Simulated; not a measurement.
# Interface layers in TaN/ZnO/TaN, part 2 of 6

The clean TaN/ZnO/TaN junction against two with a changed interface. Both electrodes are TaN rock salt(111); the barrier is ZnO wurtzite(0001) (whole bilayers). In the first transport cell, after relaxation, the nearest pair of electrode and barrier is Ta–O at 2.05 Å, along the normal, at the lower face and Ta–Zn at 2.91 Å, at a slant, at the upper one. Added layers are forced onto the same net, whatever their own spacing. All share a net of side 3.125 Å, which strains the lower electrode by +0.0 % and the barrier by -5.0 %, against typed lattice constants near PBE's. The first steps treat the bulk electrodes alone.

PBE DFT, plane waves, PAW files (the session's first sound run).

So far: The structure; Layer spacing of the electrode.

### 3. Relaxation, 16 atoms, spin none, start network

System of this step: TaN/ZnO/TaN. The cell holds 16 atoms: 4 N, 4 Ta, 4 O and 4 Zn. Cell: a = 3.125 Å, b = 3.125 Å, c = 37.313 Å, α = 90.0°, β = 90.0°, γ = 120.0°. Vacuum lies along c.

The starting distances are typed guesses, too rough for a quantity that is exponential in distance. A short slab in vacuum serves: only the barrier and the layers next to it are taken over, and later cells can add or drop layers in the barrier's middle. The dipole correction removes the field that unlike faces would set up across the vacuum.

input.yaml reads:

```yaml
crystal:
  lattice:
    - [3.125, 0.0, 0.0]
    - [-1.5625, 2.7063293868, 0.0]
    - [0.0, 0.0, 37.312966178]
  atoms:
    - { symbol: "N", position: [0.0, 0.0, 0.2144026814] }
    - { symbol: Ta, position: [0.33333333, 0.66666667, 0.2486015661] }
    - { symbol: "N", position: [0.66666667, 0.33333333, 0.2828004507] }
    - { symbol: Ta, position: [0.0, 0.0, 0.3169993353] }
    - { symbol: O, position: [0.0, 0.0, 0.3815881431] }
    - { symbol: Zn, position: [0.33333333, 0.66666667, 0.399231545] }
    - { symbol: O, position: [0.33333333, 0.66666667, 0.4551023178] }
    - { symbol: Zn, position: [0.0, 0.0, 0.4727457198] }
    - { symbol: O, position: [0.0, 0.0, 0.5286164926] }
    - { symbol: Zn, position: [0.33333333, 0.66666667, 0.5462598945] }
    - { symbol: O, position: [0.33333333, 0.66666667, 0.6021306673] }
    - { symbol: Zn, position: [0.0, 0.0, 0.6197740692] }
    - { symbol: Ta, position: [0.33333333, 0.66666667, 0.6830006647] }
    - { symbol: "N", position: [0.66666667, 0.33333333, 0.7171995493] }
    - { symbol: Ta, position: [0.0, 0.0, 0.7513984339] }
    - { symbol: "N", position: [0.33333333, 0.66666667, 0.7855973186] }
kpoints:
  mp_grid: { grid: [8, 8, 1] }
scf:
  occupations: { method: fermi_dirac, width: 0.1 }
  max_iter: 150
hamiltonian:
  xc: pbe
efield:
  axis: 3
  dipole_correction: true
relax:
  f_tol: 0.04
  max_steps: 60
output:
  forces: true
```

Launch:

```console
> dft run input.yaml --threads 8 --pin off --max-ram 24576MiB --backend cpu --events-out ev --progress --plain --runs-dir out
```

Numbers of over 12 decimals in the logs are rounded to 6 here.

Log:

```text
[...]
Crystal: 16 atoms, lattice volume = 315.566 Å³
Basis set: ecut = 420 eV, 6113 PW (Γ), exchange–correlation on 48×48×500 points (8 copies of the dense FFT grid, shifted against one another)
Bands: 88, of which v1, the nominal top of the filled ones, is band 72 counted from 1 (71 counted from 0)
Symmetry: 6 space group operations
[...]
k-points: 10 of 64 (time reversal used)
[...]
SCF iter   1: F=—  HF=-56814.911446 eV  |F-HF|=—  |Δ(HF+E_count)|=         —  Δρ=9.80e-3  dr2=1.01e1  ethr=1.77e-3  p=0.001 e·Å  D=7.87e-4 V/Å  ΔV_dip=-0.03 eV  dr2_dipole=6.65e0  V_vac-E_F(+/−)=6.99/7.02 eV  ⟨swp⟩=8.0  Hψ=4302  notcnv=0  defer=6
efield: sawtooth ramp at fractional position 0.9500 (placed from the atoms, in the widest stretch of the axis that holds none; the zero of the levels goes with the place), width 0.1000; the density the first Hamiltonian is built on has a dipole p = 0.001 e·Å; the dipole correction subtracts the counter field D = 7.87e-4 V/Å, which shifts the + side's vacuum level by -0.03 eV against the − side's; the planar-averaged density in the ramp window peaks in size at 6.9e-5 e/Å³
[...]
SCF iter   2: F=—  HF=-56815.014261 eV  |F-HF|=—  |Δ(HF+E_count)|=   1.03e-1  Δρ=1.59e-2  dr2=1.06e1  ethr=1.77e-3  p=0.019 e·Å  D=1.11e-2 V/Å  ΔV_dip=-0.42 eV  dr2_dipole=5.88e0  V_vac-E_F(+/−)=7.82/8.23 eV  ⟨swp⟩=2.8  Hψ=1264  notcnv=0  defer=30
[...]
SCF iter   7: F=-56814.753161 eV  HF=-56814.753176 eV  |F-HF|=1.54e-5  |Δ(HF+E_count)|=   1.38e-5  Δρ=6.75e-5  dr2=1.87e-5  ethr=2.78e-8  p=0.011 e·Å  D=6.58e-3 V/Å  ΔV_dip=-0.25 eV  dr2_dipole=4.76e-9  V_vac-E_F(+/−)=7.43/7.67 eV  ⟨swp⟩=4.2  Hψ=4193  notcnv=0
SCF 1 converged in 7 iterations: F = -56814.753161 eV  dr2 = 1.87e-5
[...]
relax step   1: F+E_penalty+E_count = -56814.75316092 eV  Δ(F+E_penalty+E_count) = +0.000e0 eV  max|allowed force component| = 4.964e0 eV/Å  Δτ_max = 0.0000 Å  (7 SCF iters, dr2 threshold 4.00e-5 eV, accepted)
[...]
SCF iter   1: F=—  HF=-56817.313980 eV  |F-HF|=—  |Δ(HF+E_count)|=         —  Δρ=1.91e-2  dr2=2.32e0  ethr=1.62e-3  p=0.011 e·Å  D=6.58e-3 V/Å  ΔV_dip=-0.25 eV  dr2_dipole=1.90e-1  V_vac-E_F(+/−)=7.27/7.51 eV  ⟨swp⟩=1.3  Hψ=3429  notcnv=0  defer=23
efield: sawtooth ramp at fractional position 0.9500 (handed on by an earlier solve), width 0.1000; the density the first Hamiltonian is built on has a dipole p = 0.011 e·Å; the dipole correction subtracts the counter field D = 6.58e-3 V/Å, which shifts the + side's vacuum level by -0.25 eV against the − side's; the planar-averaged density in the ramp window peaks in size at 4.0e-6 e/Å³
[...]
SCF iter   2: F=—  HF=-56817.236647 eV  |F-HF|=—  |Δ(HF+E_count)|=   7.73e-2  Δρ=1.88e-2  dr2=2.49e0  ethr=1.61e-3  p=-0.007 e·Å  D=-4.27e-3 V/Å  ΔV_dip=0.16 eV  dr2_dipole=7.01e-1  V_vac-E_F(+/−)=4.95/4.79 eV  ⟨swp⟩=3.8  Hψ=1871  notcnv=0  defer=23
[...]
SCF iter   8: F=-56816.877877 eV  HF=-56816.877904 eV  |F-HF|=2.62e-5  |Δ(HF+E_count)|=   1.60e-5  Δρ=3.93e-5  dr2=2.16e-5  ethr=6.94e-8  p=0.008 e·Å  D=4.36e-3 V/Å  ΔV_dip=-0.16 eV  dr2_dipole=8.70e-6  V_vac-E_F(+/−)=5.82/5.98 eV  ⟨swp⟩=3.9  Hψ=3677  notcnv=0
SCF 2 converged in 8 iterations: F = -56816.877877 eV  dr2 = 2.16e-5
[...]
relax step   2: F+E_penalty+E_count = -56816.87787748 eV  Δ(F+E_penalty+E_count) = -2.125e0 eV  max|allowed force component| = 1.364e0 eV/Å  Δτ_max = 0.1948 Å  (8 SCF iters, dr2 threshold 1.00e-4 eV, accepted)
[...]
SCF iter   8: F=-56817.246201 eV  HF=-56817.246200 eV  |F-HF|=7.94e-7  |Δ(HF+E_count)|=   1.05e-5  Δρ=2.92e-5  dr2=1.43e-6  ethr=4.32e-8  p=0.005 e·Å  D=3.10e-3 V/Å  ΔV_dip=-0.12 eV  dr2_dipole=4.10e-9  V_vac-E_F(+/−)=5.52/5.63 eV  ⟨swp⟩=4.8  Hψ=2861  notcnv=0
SCF 3 converged in 8 iterations: F = -56817.246201 eV  dr2 = 1.43e-6
relax step   3: F+E_penalty+E_count = -56817.24620117 eV  Δ(F+E_penalty+E_count) = -3.683e-1 eV  max|allowed force component| = 9.002e-1 eV/Å  Δτ_max = 0.1946 Å  (8 SCF iters, dr2 threshold 1.00e-4 eV, accepted)
[...]
relax step   4: F+E_penalty+E_count = -56817.39879916 eV  Δ(F+E_penalty+E_count) = -1.526e-1 eV  max|allowed force component| = 3.366e-1 eV/Å  Δτ_max = 0.0832 Å  (6 SCF iters, dr2 threshold 6.12e-5 eV, accepted)
[...]
relax step   5: F+E_penalty+E_count = -56817.40612211 eV  Δ(F+E_penalty+E_count) = -7.323e-3 eV  max|allowed force component| = 2.245e-1 eV/Å  Δτ_max = 0.0540 Å  (6 SCF iters, dr2 threshold 1.58e-5 eV, accepted)
[...]
relax step   6: F+E_penalty+E_count = -56817.41011682 eV  Δ(F+E_penalty+E_count) = -3.995e-3 eV  max|allowed force component| = 1.943e-2 eV/Å  Δτ_max = 0.0197 Å  (5 SCF iters, dr2 threshold 7.05e-6 eV, accepted)
[...]
SCF iter   4: F=-56817.410124 eV  HF=-56817.410124 eV  |F-HF|=9.36e-8  |Δ(HF+E_count)|=   1.31e-7  Δρ=4.63e-6  dr2=8.06e-8  ethr=6.94e-11  p=0.003 e·Å  D=1.98e-3 V/Å  ΔV_dip=-0.07 eV  dr2_dipole=1.75e-8  V_vac-E_F(+/−)=5.62/5.69 eV  ⟨swp⟩=4.2  Hψ=4032  notcnv=0
SCF 7 converged in 4 iterations: F = -56817.410124 eV  dr2 = 8.06e-8
relax step   7: F+E_penalty+E_count = -56817.41012425 eV  Δ(F+E_penalty+E_count) = -7.435e-6 eV  max|allowed force component| = 1.939e-2 eV/Å  Δτ_max = 0.0000 Å  (4 SCF iters, accepted)
SCF converged after 4 iterations
Free energy (F): -56817.410124 eV
[...]
Internal energy: -56817.257500 eV  (E = F + TS)
E sigma→0 (E₀):  -56817.333812 eV
Entropy (-TS):   -0.152625 eV (-9.539 meV/atom)
Fermi energy:    5.970964 eV
Dipole field:    D = 0.001834 V/Å  (p = 0.003199 e·Å, saw-weighted, corrected)
Work function:   Φ+ = 5.6206 eV   Φ− = 5.6891 eV
Levels:          The Fermi level and band energies are counted from a zero that moves with the ramp; work functions are not
[...]
--- Forces (eV/Å), atoms counted from 1 ---
  atom   1  N      0.00000000     0.00000000    -0.00134853
  atom   2  Ta     0.00000000     0.00000000     0.00553751
  atom   3  N      0.00000000    -0.00000000    -0.01939160
  atom   4  Ta     0.00000000     0.00000000     0.01193610
  atom   5  O     -0.00000000     0.00000000    -0.00463687
  atom   6  Zn     0.00000000     0.00000000     0.00180453
  atom   7  O     -0.00000000    -0.00000000     0.00392451
  atom   8  Zn     0.00000000    -0.00000000     0.00330354
  atom   9  O      0.00000000     0.00000000     0.00697282
  atom  10  Zn    -0.00000000     0.00000000    -0.00730136
  atom  11  O     -0.00000000    -0.00000000     0.00631331
  atom  12  Zn     0.00000000    -0.00000000     0.00622098
  atom  13  Ta    -0.00000000    -0.00000000    -0.00215343
  atom  14  N      0.00000000     0.00000000    -0.00510073
  atom  15  Ta     0.00000000    -0.00000000    -0.00452179
  atom  16  N      0.00000000    -0.00000000    -0.00154364
  max |Σ_I F_I| component: 1.54e-5 eV/Å
--- Relaxed structure (7 steps of the walk, 7 accepted, 0 SCFs on fresh bases) ---
  F+E_penalty+E_count = -56817.41012425 eV   max|allowed force component| = 1.939e-2 eV/Å
  atoms:
    - { symbol: N, position: [1.9108772953897764e-17, -5.389691365554409e-18, 0.225089] }
    - { symbol: Ta, position: [0.333333, 0.666667, 0.249517] }
    - { symbol: N, position: [0.666667, 0.333333, 0.285193] }
    - { symbol: Ta, position: [1.1860896181728362e-17, -8.636874067482338e-18, 0.321321] }
    - { symbol: O, position: [9.523817665535278e-19, -1.3524090065515589e-17, 0.376332] }
    - { symbol: Zn, position: [0.333333, 0.666667, 0.398207] }
    - { symbol: O, position: [0.333333, 0.666667, 0.449976] }
    - { symbol: Zn, position: [6.556318565199158e-18, -1.1013422844302454e-17, 0.472410] }
    - { symbol: O, position: [2.136676374565069e-18, -1.299350420071562e-17, 0.524400] }
    - { symbol: Zn, position: [0.333333, 0.666667, 0.546586] }
    - { symbol: O, position: [0.333333, 0.666667, 0.598655] }
    - { symbol: Zn, position: [1.0445022191399825e-17, -9.271211774100092e-18, 0.622853] }
    - { symbol: Ta, position: [0.333333, 0.666667, 0.684033] }
    - { symbol: N, position: [0.666667, 0.333333, 0.718169] }
    - { symbol: Ta, position: [1.0085132430757548e-17, -9.43244903599919e-18, 0.754161] }
    - { symbol: N, position: [0.333333, 0.666667, 0.778548] }
```

The job ended after 23 s (8 threads of Arm Neoverse V2, shared host; peak memory 1.3 GiB; 2.9 min of CPU time).

The steps of the relaxation:

| step | energy less that of the first step (eV) | largest force component (eV/Å) |
| --- | --- | --- |
| 1 | 0.0000 | 4.9638 |
| 2 | -2.1247 | 1.3639 |
| 3 | -2.4930 | 0.9002 |
| 4 | -2.6456 | 0.3366 |
| 5 | -2.6530 | 0.2245 |
| 6 | -2.6570 | 0.0194 |
| 7 | -2.6570 | 0.0194 |

Forces are held to the 6 operations that the run works with; a distortion that breaks them can't arise in this run.

The atoms that moved most (Å):

| atom | dx | dy | dz | length |
| --- | --- | --- | --- | --- |
| N1 | 0.000 | 0.000 | 0.399 | 0.399 |
| N16 | 0.000 | 0.000 | -0.263 | 0.263 |
| O5 | 0.000 | 0.000 | -0.196 | 0.196 |
| O7 | 0.000 | 0.000 | -0.191 | 0.191 |
| Ta4 | 0.000 | 0.000 | 0.161 | 0.161 |
| O9 | 0.000 | 0.000 | -0.157 | 0.157 |
| O11 | 0.000 | 0.000 | -0.130 | 0.130 |
| Zn12 | 0.000 | 0.000 | 0.115 | 0.115 |

The relaxed structure:

```cif
data_structure
_symmetry_space_group_name_H-M 'P 1'
_symmetry_Int_Tables_number 1
_cell_length_a 3.1250
_cell_length_b 3.1250
_cell_length_c 37.3130
_cell_angle_alpha 90.000
_cell_angle_beta 90.000
_cell_angle_gamma 120.000
_cell_volume 315.57
loop_
_atom_site_label
_atom_site_type_symbol
_atom_site_fract_x
_atom_site_fract_y
_atom_site_fract_z
_atom_site_occupancy
N1 N 0.00000 0.00000 0.22509 1
Ta2 Ta 0.33333 0.66667 0.24952 1
N3 N 0.66667 0.33333 0.28519 1
Ta4 Ta 0.00000 0.00000 0.32132 1
O5 O 0.00000 0.00000 0.37633 1
Zn6 Zn 0.33333 0.66667 0.39821 1
O7 O 0.33333 0.66667 0.44998 1
Zn8 Zn 0.00000 0.00000 0.47241 1
O9 O 0.00000 0.00000 0.52440 1
Zn10 Zn 0.33333 0.66667 0.54659 1
O11 O 0.33333 0.66667 0.59866 1
Zn12 Zn 0.00000 0.00000 0.62285 1
Ta13 Ta 0.33333 0.66667 0.68403 1
N14 N 0.66667 0.33333 0.71817 1
Ta15 Ta 0.00000 0.00000 0.75416 1
N16 N 0.33333 0.66667 0.77855 1
```

This step gave:

```
free energy               : -56817.4101 eV
Fermi energy              : 5.971 eV
work function, upper face : 5.621 eV
work function, lower face : 5.689 eV
dipole along the normal   : 0.003199 e·Å
dipole field              : 0.001834 V/Å
```

The largest force component on a free atom ends at 0.019 eV/Å. The work functions of the outer faces are 5.69 and 5.62 eV.

(Part 2 of 6 ends here.)

[Logs are printed without paths, hosts, clocks, repeated set-up lines and the standing remarks that a program may print on its own settings, such as how far it seeks lower states.]

[Hosts, paths, dates, database ids (printed as entryN), source tags and the programs' standing remarks are cut or masked in the printed files.]
